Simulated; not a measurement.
## The honeycomb AlP monolayer under a gate

Wanted: Fermi level and gate voltage of the honeycomb AlP monolayer as it is charged.

Main program and level: unnamed code; plane-wave DFT, PBE-D3(BJ), built-in PAW.

### Step 1. Starting point

The cell holds 2 atoms: 1 P and 1 Al. Its edges and angles: a = 3.940 Å, b = 3.940 Å, c = 31.600 Å, α = 90.0°, β = 90.0°, γ = 120.0°. Vacuum lies along c.

Structure file:

```cif
data_structure
_symmetry_space_group_name_H-M 'P 1'
_symmetry_Int_Tables_number 1
_cell_length_a 3.9400
_cell_length_b 3.9400
_cell_length_c 31.6000
_cell_angle_alpha 90.000
_cell_angle_beta 90.000
_cell_angle_gamma 120.000
_cell_volume 424.83
loop_
_atom_site_label
_atom_site_type_symbol
_atom_site_fract_x
_atom_site_fract_y
_atom_site_fract_z
_atom_site_occupancy
P1 P 0.66667 0.33333 0.49525 1
Al2 Al 0.33333 0.66667 0.50475 1
```

### Step 2. Relaxing the slab

The starting cell is a guess, so the in-plane lattice and the atoms are relaxed first, with the slab cut off from its images along the normal.

Contents of input.yaml:

```yaml
crystal:
  lattice:
    - [3.94, 0.0, 0.0]
    - [-1.97, 3.4121400909, 0.0]
    - [0.0, 0.0, 31.5999999996]
  atoms:
    - { symbol: P, position: [0.6666666667, 0.3333333333, 0.4952531646] }
    - { symbol: Al, position: [0.3333333333, 0.6666666667, 0.5047468354] }
  periodic: [true, true, false]
kpoints:
  mp_grid: { grid: [12, 12, 1] }
hamiltonian:
  xc: pbe
  dispersion: d3bj
scf:
  occupations: { method: fermi_dirac, width: 0.05 }
  convergence: { dr2_threshold: 1.0e-09 }
relax:
  f_tol: 0.004
  max_steps: 90
  cell: {}
output:
  write_potential: true
  write_density: true
  volumetric_format: npy
```

Command:

```bash
dft run input.yaml --threads 4 --pin off --max-ram 8192MiB --backend cpu --events-out ev --progress --plain --runs-dir out
```

Numbers of over 12 decimals in the logs are rounded to 6 here.

The log of the run:

```text
Warning: relax.cell: scf.convergence.dr2_threshold = 1e-9 eV is looser than the 1.88519181925e-10 eV advised for a relaxation that steers and ends on the stress (1e-10 eV for each atom of the cell: 2, times the square of relax.cell.stress_2d_tol = 0.05 N/m over 10.3 Å (the atoms' height at the walk's start and 5 Å past either face), 4.854e-2 GPa, over a crystal's default 0.05). What an SCF threshold leaves in a stress goes as its square root, and in the free energy as the threshold itself, and one threshold admits the most on a small cell: [figures from the program's tests cut] Set scf.convergence.dr2_threshold to 1.88519181925e-10 eV or tighter. [rest of the remark cut]
Engine: dft, x86_64-unknown-linux-gnu
Pseudopotentials: kind: paw
Pseudopotential: P, paw, valence charge 5, recommended cutoff 420 eV (normal), P.paw
Pseudopotential: Al, paw, valence charge 3, recommended cutoff 420 eV (normal), Al.paw
Functional definition: PBE
  parameter kappa = 0.804
  parameter beta = 0.066725
  exchange = pbe_x(kappa = kappa, mu = beta*pi^2/3)
  correlation = pbe_c(beta = beta)
Crystal: 2 atoms, lattice volume = 424.825 Å³
Basis set: ecut = 420 eV, 8385 PW (Γ), exchange–correlation on 54×54×432 points (8 copies of the dense FFT grid, shifted against one another)
Bands: 8, of which v1, the nominal top of the filled ones, is band 4 counted from 1 (3 counted from 0)
Symmetry: 6 space group operations
Space group: P3m1 (ITA 156), of the structure as read, at distance tolerance 7.5e-5 Å
k-points: 19 of 144 (time reversal used)
Non-local potential: P, projectors of the file, l = 0: 2, l = 1: 2, l = 2: 2
Non-local potential: Al, projectors of the file, l = 0: 2, l = 1: 2, l = 2: 1
PAW form: soft (Blöchl's): semilocal exchange-correlation on the pseudo side does not see the compensation charge
PAW one-centre angular grid: P, 110 points (default); XC on 64 Gauss nodes
PAW one-centre angular grid: Al, 110 points (default); XC on 64 Gauss nodes
Initial density: superposition of atomic densities (neutral atoms: chi_scale 0, normalization atom), corrected by the library's trained network
Initial wavefunctions: pseudopotential atomic-orbital guess
Functional: x = pbe(κ = 0.804, μ = 0.219515), c = pbe(β = 0.066725)
SCF iter   1: F=—  HF=-1293.630516 eV  |F-HF|=—  |Δ(HF+E_count)|=         —  Δρ=1.30e-3  dr2=1.49e-2  ethr=1.77e-3  ⟨swp⟩=10.7  Hψ=2020  notcnv=0
preconditioner: auto → none  [insulator: Δε(μ)=2.239 eV  Ē_g=8.689 eV  σ=0.050 eV  W_gap=1.00  n_scr=14 (ndim 8)  ℏωp=5.1 eV  f_vac=0.817  D(μ)=0.00/eV (n_scr^D=0)  ε∞_Penn≈1.3]
SCF iter   2: F=—  HF=-1293.630387 eV  |F-HF|=—  |Δ(HF+E_count)|=   1.29e-4  Δρ=6.03e-4  dr2=5.80e-3  ethr=1.86e-4  ⟨swp⟩=3.5  Hψ=474  notcnv=0
SCF iter   3: F=—  HF=-1293.629889 eV  |F-HF|=—  |Δ(HF+E_count)|=   4.97e-4  Δρ=2.84e-4  dr2=1.48e-3  ethr=7.25e-5  ⟨swp⟩=3.7  Hψ=342  notcnv=0
SCF iter   4: F=—  HF=-1293.629875 eV  |F-HF|=—  |Δ(HF+E_count)|=   1.43e-5  Δρ=1.41e-4  dr2=1.22e-4  ethr=1.85e-5  ⟨swp⟩=2.8  Hψ=268  notcnv=0
SCF iter   5: F=—  HF=-1293.629997 eV  |F-HF|=—  |Δ(HF+E_count)|=   1.22e-4  Δρ=4.41e-5  dr2=1.03e-5  ethr=1.52e-6  ⟨swp⟩=2.9  Hψ=302  notcnv=0
SCF iter   6: F=—  HF=-1293.630041 eV  |F-HF|=—  |Δ(HF+E_count)|=   4.38e-5  Δρ=7.44e-6  dr2=2.54e-7  ethr=1.29e-7  ⟨swp⟩=2.9  Hψ=321  notcnv=0
SCF iter   7: F=—  HF=-1293.630053 eV  |F-HF|=—  |Δ(HF+E_count)|=   1.21e-5  Δρ=1.26e-6  dr2=1.30e-8  ethr=3.18e-9  ⟨swp⟩=3.1  Hψ=294  notcnv=0
SCF iter   8: F=-1293.630053 eV  HF=-1293.630053 eV  |F-HF|=1.23e-10  |Δ(HF+E_count)|=   3.01e-8  Δρ=2.26e-7  dr2=2.84e-10  ethr=1.25e-11  ⟨swp⟩=9.4  Hψ=1096  notcnv=0
SCF 1 converged in 8 iterations: F = -1293.630053 eV  dr2 = 2.84e-10
  greatest PAW one-centre occupation: 0.781 electrons in one spin orbital (limit 2), on the P atom at site 0 (counted from 0), in its partial waves of l = 0
relax step   1: F+E_penalty+E_count = -1293.63005338 eV  Δ(F+E_penalty+E_count) = +0.000e0 eV  max|allowed force component| = 1.421e-1 eV/Å  Δτ_max = 0.0000 Å  P = -0.835 N/m  Ω = 424.825 Å³  fix = [c, alpha, beta]  reactions: c -0.000 N/m  (8 SCF iters, accepted)
Crystal: 2 atoms, lattice volume = 421.810 Å³
Basis set: ecut = 420 eV, 8337 PW (Γ), exchange–correlation on 54×54×432 points (8 copies of the dense FFT grid, shifted against one another)
Initial density: handed on by an earlier stage of this run
Initial wavefunctions: those handed on with the density
iter 1 solved again at ethr=9.02e-6 eV; its pass at ethr=3.10e-3 eV (dr2=7.22e-4 eV) is discarded
SCF iter   1: F=—  HF=-1293.636968 eV  |F-HF|=—  |Δ(HF+E_count)|=         —  Δρ=2.76e-4  dr2=7.47e-4  ethr=9.02e-6  ⟨swp⟩=3.1  Hψ=1713  notcnv=0
preconditioner: auto → none  [insulator: Δε(μ)=2.330 eV  Ē_g=8.783 eV  σ=0.050 eV  W_gap=1.00  n_scr=14 (ndim 8)  ℏωp=5.1 eV  f_vac=0.816  D(μ)=0.00/eV (n_scr^D=0)  ε∞_Penn≈1.3]
SCF iter   2: F=—  HF=-1293.636795 eV  |F-HF|=—  |Δ(HF+E_count)|=   1.74e-4  Δρ=1.19e-4  dr2=2.35e-4  ethr=9.02e-6  ⟨swp⟩=2.4  Hψ=218  notcnv=0
SCF iter   3: F=—  HF=-1293.636764 eV  |F-HF|=—  |Δ(HF+E_count)|=   3.05e-5  Δρ=7.20e-5  dr2=8.73e-5  ethr=2.94e-6  ⟨swp⟩=2.7  Hψ=237  notcnv=0
SCF iter   4: F=—  HF=-1293.636770 eV  |F-HF|=—  |Δ(HF+E_count)|=   5.27e-6  Δρ=3.50e-5  dr2=1.09e-5  ethr=1.09e-6  ⟨swp⟩=2.2  Hψ=206  notcnv=0
SCF iter   5: F=—  HF=-1293.636768 eV  |F-HF|=—  |Δ(HF+E_count)|=   1.59e-6  Δρ=1.03e-5  dr2=6.14e-7  ethr=1.36e-7  ⟨swp⟩=2.5  Hψ=213  notcnv=0
SCF iter   6: F=—  HF=-1293.636781 eV  |F-HF|=—  |Δ(HF+E_count)|=   1.26e-5  Δρ=2.32e-6  dr2=7.54e-8  ethr=7.68e-9  ⟨swp⟩=2.5  Hψ=243  notcnv=0
SCF iter   7: F=—  HF=-1293.636781 eV  |F-HF|=—  |Δ(HF+E_count)|=   4.65e-9  Δρ=5.65e-7  dr2=3.53e-9  ethr=9.43e-10  ⟨swp⟩=2.5  Hψ=229  notcnv=0
SCF iter   8: F=-1293.636781 eV  HF=-1293.636781 eV  |F-HF|=1.47e-10  |Δ(HF+E_count)|=  2.38e-10  Δρ=1.52e-7  dr2=2.04e-10  ethr=1.25e-11  ⟨swp⟩=11.3  Hψ=976  notcnv=0
SCF 2 converged in 8 iterations: F = -1293.636781 eV  dr2 = 2.04e-10
relax step   2: F+E_penalty+E_count = -1293.63678062 eV  Δ(F+E_penalty+E_count) = -6.727e-3 eV  max|allowed force component| = 1.005e-1 eV/Å  Δτ_max = 0.0123 Å  P = -0.402 N/m  Ω = 421.810 Å³  energy of the carried Pulay correction = +5.948e-5 eV  fix = [c, alpha, beta]  reactions: c -0.000 N/m  (8 SCF iters, accepted)
Crystal: 2 atoms, lattice volume = 419.611 Å³
Basis set: ecut = 420 eV, 8277 PW (Γ), exchange–correlation on 54×54×432 points (8 copies of the dense FFT grid, shifted against one another)
iter 1 solved again at ethr=4.57e-5 eV; its pass at ethr=3.10e-3 eV (dr2=3.65e-3 eV) is discarded
SCF iter   1: F=—  HF=-1293.643024 eV  |F-HF|=—  |Δ(HF+E_count)|=         —  Δρ=4.59e-4  dr2=3.77e-3  ethr=4.57e-5  ⟨swp⟩=2.4  Hψ=1756  notcnv=0
preconditioner: auto → none  [insulator: Δε(μ)=2.369 eV  Ē_g=8.846 eV  σ=0.050 eV  W_gap=1.00  n_scr=14 (ndim 8)  ℏωp=5.1 eV  f_vac=0.817  D(μ)=0.00/eV (n_scr^D=0)  ε∞_Penn≈1.3]
SCF iter   2: F=—  HF=-1293.642955 eV  |F-HF|=—  |Δ(HF+E_count)|=   6.85e-5  Δρ=3.39e-4  dr2=3.16e-3  ethr=4.57e-5  ⟨swp⟩=2.9  Hψ=315  notcnv=0
SCF iter   3: F=—  HF=-1293.642323 eV  |F-HF|=—  |Δ(HF+E_count)|=   6.32e-4  Δρ=1.56e-4  dr2=1.39e-4  ethr=3.95e-5  ⟨swp⟩=2.3  Hψ=209  notcnv=0
SCF iter   4: F=—  HF=-1293.642337 eV  |F-HF|=—  |Δ(HF+E_count)|=   1.36e-5  Δρ=5.95e-5  dr2=1.19e-5  ethr=1.74e-6  ⟨swp⟩=2.8  Hψ=259  notcnv=0
SCF iter   5: F=—  HF=-1293.642358 eV  |F-HF|=—  |Δ(HF+E_count)|=   2.07e-5  Δρ=1.03e-5  dr2=3.65e-7  ethr=1.49e-7  ⟨swp⟩=2.8  Hψ=252  notcnv=0
SCF iter   6: F=—  HF=-1293.642370 eV  |F-HF|=—  |Δ(HF+E_count)|=   1.21e-5  Δρ=9.01e-7  dr2=5.52e-9  ethr=4.56e-9  ⟨swp⟩=2.7  Hψ=273  notcnv=0
SCF iter   7: F=-1293.642370 eV  HF=-1293.642370 eV  |F-HF|=1.35e-10  |Δ(HF+E_count)|=   1.38e-9  Δρ=2.32e-7  dr2=1.94e-10  ethr=1.25e-11  ⟨swp⟩=12.6  Hψ=1085  notcnv=0
SCF 3 converged in 7 iterations: F = -1293.642370 eV  dr2 = 1.94e-10
  greatest PAW one-centre occupation: 0.779 electrons in one spin orbital (limit 2), on the P atom at site 0 (counted from 0), in its partial waves of l = 0
relax step   3: F+E_penalty+E_count = -1293.64236966 eV  Δ(F+E_penalty+E_count) = -5.589e-3 eV  max|allowed force component| = 4.004e-2 eV/Å  Δτ_max = 0.0357 Å  P = +0.071 N/m  Ω = 419.611 Å³  energy of the carried Pulay correction = +1.031e-4 eV  fix = [c, alpha, beta]  reactions: c +0.000 N/m  (7 SCF iters, accepted)
[...]
relax step   4: F+E_penalty+E_count = -1293.64543811 eV  Δ(F+E_penalty+E_count) = -3.068e-3 eV  max|allowed force component| = 6.479e-3 eV/Å  Δτ_max = 0.0755 Å  P = -0.059 N/m  Ω = 422.360 Å³  energy of the carried Pulay correction = +4.860e-5 eV  fix = [c, alpha, beta]  reactions: c -0.000 N/m  (8 SCF iters, accepted)
[...]
relax step   5: F+E_penalty+E_count = -1293.64560157 eV  Δ(F+E_penalty+E_count) = -1.635e-4 eV  max|allowed force component| = 2.136e-3 eV/Å  Δτ_max = 0.0165 Å  P = -0.004 N/m  Ω = 422.050 Å³  energy of the carried Pulay correction = +5.473e-5 eV  fix = [c, alpha, beta]  reactions: c -0.000 N/m  (7 SCF iters, accepted)
[...]
relax step   6: F+E_penalty+E_count = -1293.64562137 eV  Δ(F+E_penalty+E_count) = -1.980e-5 eV  max|allowed force component| = 2.278e-4 eV/Å  Δτ_max = 0.0090 Å  P = -0.008 N/m  Ω = 422.097 Å³  energy of the carried Pulay correction = +5.380e-5 eV  fix = [c, alpha, beta]  reactions: c -0.000 N/m  (6 SCF iters, accepted)
Initial wavefunctions: pseudopotential atomic-orbital guess (no wavefunctions were taken with the density)
iter 1 solved again at ethr=8.27e-7 eV; its pass at ethr=3.10e-3 eV (dr2=6.62e-5 eV) is discarded
SCF iter   1: F=—  HF=-1293.645518 eV  |F-HF|=—  |Δ(HF+E_count)|=         —  Δρ=2.06e-6  dr2=6.96e-9  ethr=8.27e-7  ⟨swp⟩=4.7  Hψ=2650  notcnv=0
eigensolver tolerance schedule: the retry pair's looser diagonalisation over-reported the residual by 9502.52 of it (diagonalisation noise at an unbounded share of the residual, at the tolerance the schedule requests for it); recorded, not acted on — ethr = c·dr2/N_el stays at c = 1.0e-1
SCF iter   2: F=—  HF=-1293.645569 eV  |F-HF|=—  |Δ(HF+E_count)|=   5.14e-5  Δρ=1.17e-6  dr2=2.46e-9  ethr=8.70e-11  ⟨swp⟩=5.2  Hψ=436  notcnv=0
SCF iter   3: F=-1293.645569 eV  HF=-1293.645569 eV  |F-HF|=2.86e-9  |Δ(HF+E_count)|=   2.02e-9  Δρ=8.12e-7  dr2=8.90e-10  ethr=1.25e-11  ⟨swp⟩=15.1  Hψ=1349  notcnv=0
SCF 7 converged in 3 iterations: F = -1293.645569 eV  dr2 = 8.90e-10
relax step   7: F+E_penalty+E_count = -1293.64556904 eV  Δ(F+E_penalty+E_count) = +5.233e-5 eV  max|allowed force component| = 2.296e-4 eV/Å  Δτ_max = 0.0000 Å  P = -0.009 N/m  Ω = 422.097 Å³  fix = [c, alpha, beta]  reactions: c -0.000 N/m  stress off target by 8.66e-3 N/m on what of the cell is left free  SCF on the basis re-selected at this cell (its energy is not comparable with the rows above)  (3 SCF iters)
basis re-selected at this cell: Δ(F+E_penalty+E_count) = +5.233e-5 eV, ΔP = -0.001 N/m vs the last step (what re-selecting the basis moved, of the pressure what is left beyond the Pulay correction that the steps carried, after the strain that the cell walked since its last selection, with what the two solves' SCF thresholds leave and, on support functions, any second-order correction that the steps lacked; it is no m [...]
WARN: The output density's exchange-correlation potential varies sharply where the density is thin. Do not read a vacuum level from v_tot or v_xc, or from such a field of the output density. On a cell that repeats whose density bears no net charge and no dipole along the vacuum's axis use v_es (v_loc + v_h of the components); under efield.dipole_correction with no amplitude use v_es + v_field, which holds any externa [...]
SCF converged after 3 iterations
Free energy (F): -1293.645569 eV
Harris-Foulkes:  -1293.645569 eV  (|F-HF|=2.86e-9)
Internal energy: -1293.645569 eV  (E = F + TS)
E sigma→0 (E₀):  -1293.645569 eV
Fermi energy:    -4.184955 eV
--- Per-component energies (eV) ---
  E_band       = -76.350380
  E_kinetic    = 91.708263
  E_local      = -3202.086187  (includes V_loc(G=0)·N_el)
  E_nonlocal   = 44.835233
  E_hartree    = 1544.315244
  E_xc         = -100.116693
  E_vxc        = -88.056763  (∫ρ·V_xc dr)
  E_paw        = -1036.918849  (= ΣΔE_a)
  E_vpaw       = -11.381137  (= ΣTr[D̂ρ^β])
  E_aug_tail   = 0.000001  (compensation charges beyond the density's cutoff)
  E_ewald      = 1364.868374
  E_disp       = -0.250955  (pairwise vdW)
  E_smearing   = -0.000000  (= −TS)
  E_closure    = -0.000000  (closes the sum)
  Σ components = -1293.645569   (vs F -1293.645569, Δ=0.00e0)
--- Forces (eV/Å), atoms counted from 1 ---
  atom   1  P      0.00000000     0.00000000     0.00023118
  atom   2  Al     0.00000000    -0.00000000    -0.00022812
  max |Σ_I F_I| component: 3.06e-6 eV/Å
--- 2D stress c σ (N/m, compression-positive) ---
       -0.008664       0.000000      -0.000000
        0.000000      -0.008664      -0.000000
       -0.000000      -0.000000      -0.000000
  P = ½ c Tr σ = -0.0087 N/m
--- Band table (eV; the first three rows and the last of 19) ---
  k-point 0: bands = ["-15.9630", "-7.2551", "-6.2971", "-6.2971", "-2.9667", "-0.9267", "-0.7851", "-0.7851"]
  k-point 1: bands = ["-15.9005", "-7.1863", "-6.7651", "-6.3875", "-2.6051", "-0.9389 (-0.9389°)", "-0.7174", "-0.5413"]
  k-point 2: bands = ["-15.7184", "-7.7339", "-6.9838", "-6.6102", "-2.2179", "-0.9841 (-0.9841°)", "-0.2036", "-0.1071"]
  k-point 18: bands = ["-14.4335", "-10.4152", "-8.8545", "-5.3533", "-2.6876", "0.0493", "0.5619", "0.9798"]
  ° read free of the cell's end (the report's vacuum.weakly_bound_levels)
--- Relaxed structure (6 steps of the walk, 6 accepted, 1 SCFs on fresh bases) ---
  F+E_penalty+E_count = -1293.64556904 eV   max|allowed force component| = 2.296e-4 eV/Å   (the final SCF, on the basis selected at the relaxed cell)
  cell:  # Å, volume = 422.0972 Å³
    - [3.927330, 0, 0]
    - [-1.963665, 3.401167, 0]
    - [0, 0, 31.5999999996]
  atoms:
    - { symbol: P, position: [0.666667, 0.333333, 0.499965] }
    - { symbol: Al, position: [0.333333, 0.666667, 0.500035] }
```

Elapsed: 38 s, on 4 threads of Intel Xeon at 2.50GHz (Skylake/Cascade Lake), shared host; peak memory 0.63 GiB.

The steps of the relaxation:

| step | energy less that of the first step (eV) | largest force component (eV/Å) | volume (Å³) |
| --- | --- | --- | --- |
| 1 | 0.0000 | 0.1421 | 424.83 |
| 2 | -0.0067 | 0.1005 | 421.81 |
| 3 | -0.0123 | 0.0400 | 419.61 |
| 4 | -0.0154 | 0.0065 | 422.36 |
| 5 | -0.0155 | 0.0021 | 422.05 |
| 6 | -0.0156 | 0.0002 | 422.10 |
| 7* | -0.0155 | 0.0002 | 422.10 |

Relaxation steps marked * repeat the geometry before them on a plane-wave basis chosen anew for their cell, so energy and pressure can jump there.

The run keeps the 6 symmetry operations that it works with, so distortions that break them were not tested.

```
cell as run  before  after  change
      a (Å)   3.940  3.927  -0.3 %
      b (Å)   3.940  3.927  -0.3 %
```

The atoms that moved most (Å, along periodic axes as changes of fractional coordinates times the final cell, across vacuum about the mean position):

```
atom     dx     dy      dz  length
  P1  0.000  0.000   0.149   0.149
 Al2  0.000  0.000  -0.149   0.149
```

Final coordinates:

```xyz
2
Lattice="3.9273 0.0000 0.0000 -1.9637 3.4012 0.0000 0.0000 0.0000 31.6000" Properties=species:S:1:pos:R:3
P     1.9637    1.1337   15.7989
Al    0.0000    2.2674   15.8011
```

Numbers from this step:

| Item | Value |
| --- | --- |
| gap on the k-mesh | 2.349 eV |

The lattice constant a goes from 3.940 to 3.927 Å.

(Part 1 of 4 ends here.)

[Logs are printed without paths, hosts, clocks, repeated set-up lines and the standing remarks that a program may print on its own settings, such as how far it seeks lower states.]

[Hosts, paths, dates, database ids (printed as entryN), source tags and the programs' standing remarks are cut or masked in the printed files.]

[Maps of the electrostatic potential energy from the program leave out the sawtooth potential of an applied field or a dipole correction, so their vacuum need not be flat; planar profiles and work functions include it.]
